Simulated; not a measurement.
## LaP (model cell, started as CsCl type), mode at q = (0, -0.5, -0.5) of 73.2i cm⁻¹, pattern of space group no. 129: energy from the parent against largest atomic shift, fitted and tested on a withheld row

System: LaP (model cell, started as CsCl type), mode at q = (0, -0.5, -0.5) of 73.2i cm⁻¹, pattern of space group no. 129, 2 La and 2 P in the cell. Cell as run: a = 3.641, b = 5.150, c = 5.150 Å, angles 90.0, 90.0, 90.0°, 4 atoms. From the study “LaP (model cell, started as CsCl type): following an unstable mode”.

Method: DFT PBE, scalar-relativistic, plane waves, PAW. Settings shared by all rows: cutoff 420 eV, Methfessel-Paxton occupations, smearing width 0.15 eV. Each path keeps the symmetry of its pattern, so a lower phase may lie along a pattern not tried. Spin-orbit coupling is left out, which can matter for the heavy elements here. A phonon run warned that its eigensolver left some bands unconverged in a pass. The starting cell was built on a prototype and not taken from a measurement, so the phase need not exist.

The table, with one value held back:

```csv
largest atomic shift (Å),energy from the parent (meV/atom)
0,0.00
0.04,-1.16
0.08,-4.84
0.14,-14.02
0.22,?
0.32,-50.94
0.45,-68.26
0.6,-56.69
```

Q: What energy from the parent should the row at largest atomic shift = 0.22 Å hold? Fit a suitable law to the other rows.

**Law.** Measured from the parent, where it is zero, the energy is expanded in even powers of the amplitude, as for a mode whose two signs are alike. In symbols, E = c2 u² + c4 u⁴ + c6 u⁶, with energy from the parent in meV/atom.

**Fit.** Least squares on 6 rows gives c2 = -713.831, c4 = 2275.68 and c6 = -2028.88.

```csv
largest atomic shift (Å),computed,fit,computed − fit
0.04,-1.16,-1.136,-0.024
0.08,-4.84,-4.476,-0.364
0.14,-14.02,-13.132,-0.888
0.32,-50.94,-51.413,0.473
0.45,-68.26,-68.081,-0.179
0.6,-56.69,-56.710,0.020
```

The quadratic term is negative, so the parent is unstable along this mode; the fit's minimum lies at u = 0.473 Å, 68.5 meV/atom down.

**Prediction.** At largest atomic shift = 0.22 Å the law predicts -29.449 meV/atom. The computed value is -30.02 meV/atom, 0.571 below the prediction (1.9 % of it). The row lies between fitted rows, so this is an interpolation. The miss is 1.3 times the rms residual of the fit, 0.443.

Wall times in the study that this comes from, which may hold more runs than are used here (PBE, LaP, cutoff 420 eV), all on 4 threads of Arm Neoverse V2, shared host:

| run | atoms | k-mesh | q-mesh | runs | wall time |
| --- | --- | --- | --- | --- | --- |
| SCF | 2 | 6×6×6 | – | 1 | 0.32 s |
| cell relaxation | 2 | 10×10×10 | – | 1 | 3.2 s |
| cell relaxation | 2 | 12×12×12 | – | 1 | 3.7 s |
| DFPT phonons | 2 | 12×12×12 | – | 1 | 8.6 s |
| DFPT phonons | 2 | 12×12×12 | 4×4×4 | 1 | 4.2 min |
| SCF | 4 | 10×8×8 | – | 9 | 2.7 to 4.3 s each |

[Logs are printed without paths, hosts, clocks, repeated set-up lines and the standing remarks that a program may print on its own settings, such as how far it seeks lower states.]

[Hosts, paths, dates, database ids (printed as entryN), source tags and the programs' standing remarks are cut or masked in the printed files.]
